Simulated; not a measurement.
Computed results, one entry a study.

```json
{"subject": "The stack of 2H-MoSSe under Sc2CCl2 MXene, upper layer turned by 180° between two gates", "lattice_ang": [[3.3314, -0.0, 0.0], [-1.6657, 2.8851, -0.0], [0.0, 0.0, 54.5457]], "atoms": [["Se", 0.3333, 0.6667, 0.3896], ["Mo", 1.0, 1.0, 0.4202], ["S", 0.3333, 0.6667, 0.4476], ["Cl", 1.0, 1.0, 0.5029], ["Sc", 0.6667, 0.3333, 0.5339], ["C", 0.3333, 0.6667, 0.5566], ["Sc", 1.0, 1.0, 0.5793], ["Cl", 0.6667, 0.3333, 0.6104]], "method": "plane-wave DFT, PBE-D3(BJ), built-in PAW (and 1 further level or step)", "program": "unnamed code", "settings_of_one_run": "cutoff 420 eV, 36×36×1 k-mesh, Fermi-Dirac occupations, smearing width 0.05 eV, 2 layers, stack of 2H-MoSSe under Sc2CCl2 MXene, upper layer turned by 180°, gates two, alike, added electrons 0, PAW set soft 2, distance from the layer to a gate 6 Å", "cost": "11 runs, 31 min in all on 4 threads of Arm Neoverse V2, shared host (the runs of this entry)", "notes": "This run has no spin polarisation, although Mo can carry a moment. The program’s warnings: xc potential rough in thin density. Spin-orbit coupling is left out, which matters for the bands of elements this heavy. The MXene’s terminations sit over the metal atoms of its far layer; the site over carbon or nitrogen, which some compounds prefer, was not run.", "results": {"gap_with_uncharged_gates": "0.491 eV", "gate_voltage_at_11x1e13_holes_per_cm2": "-5.58 V", "gate_voltage_at_6x1e13_electrons_per_cm2": "+3.23 V", "total_capacitance_near_9x1e13_holes_per_cm2": "3.32 µF/cm²"}}
```

[Logs are printed without paths, hosts, clocks, repeated set-up lines and the standing remarks that a program may print on its own settings, such as how far it seeks lower states.]

[Hosts, paths, dates, database ids (printed as entryN), source tags and the programs' standing remarks are cut or masked in the printed files.]

[Maps of the electrostatic potential energy from the program leave out the sawtooth potential of an applied field or a dipole correction, so their vacuum need not be flat; planar profiles and work functions include it.]
